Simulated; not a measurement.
Tc(0001) / 5.5 Å vacuum / Pt(111) under bias. The cell holds 23 atoms: 12 Tc and 11 Pt. Its edges and angles: a = 2.740 Å, b = 2.740 Å, c = 66.882 Å, α = 90.0°, β = 90.0°, γ = 120.0°. It derives from Tc and Pt. Regions: left lead, 12 atoms (12 Tc); right lead, 11 atoms (11 Pt). Vacuum lies along c. The calculation used plane-wave DFT, PBE, PAW files; density and current solved under bias between two reservoirs (Landauer), atoms on ideal sites; PAW set dft+soft_1 (and 1 further level or step), with cutoff 500 eV, 8×8×1 k-mesh, Fermi-Dirac occupations, smearing width 0.1 eV, left face Tc(0001), right face Pt(111), gap 5.5 A, plane to plane, PAW set dft+soft 1 in one of its runs. The conductance at 0 V is 2.6e13 S/m², the current density at -1 V is -3.77e13 A/m² and the current density at -0.5 V is -1.54e13 A/m². The current density at 0.5 V is 1.39e13 A/m². The current density at 1 V is 2.81e13 A/m² and the voltage drop at 1 V is 0.982 V. It took 1 run, 13 min in all on 4 threads of Intel Xeon Platinum 8375C at 2.90GHz (Ice Lake), shared host (the runs of this entry). The junction passes 2.8e13 A/m² at 1 V and has a conductance of 2.6e13 S/m² at 0 V. With 0.022 G0 per surface cell the junction is in the tunnelling regime. The program's warnings: xc potential rough in thin density. Spin-orbit coupling is left out, which matters for Pt.

[Hosts, paths, dates, database ids (printed as entryN), source tags and the programs' standing remarks are cut or masked in the printed files.]
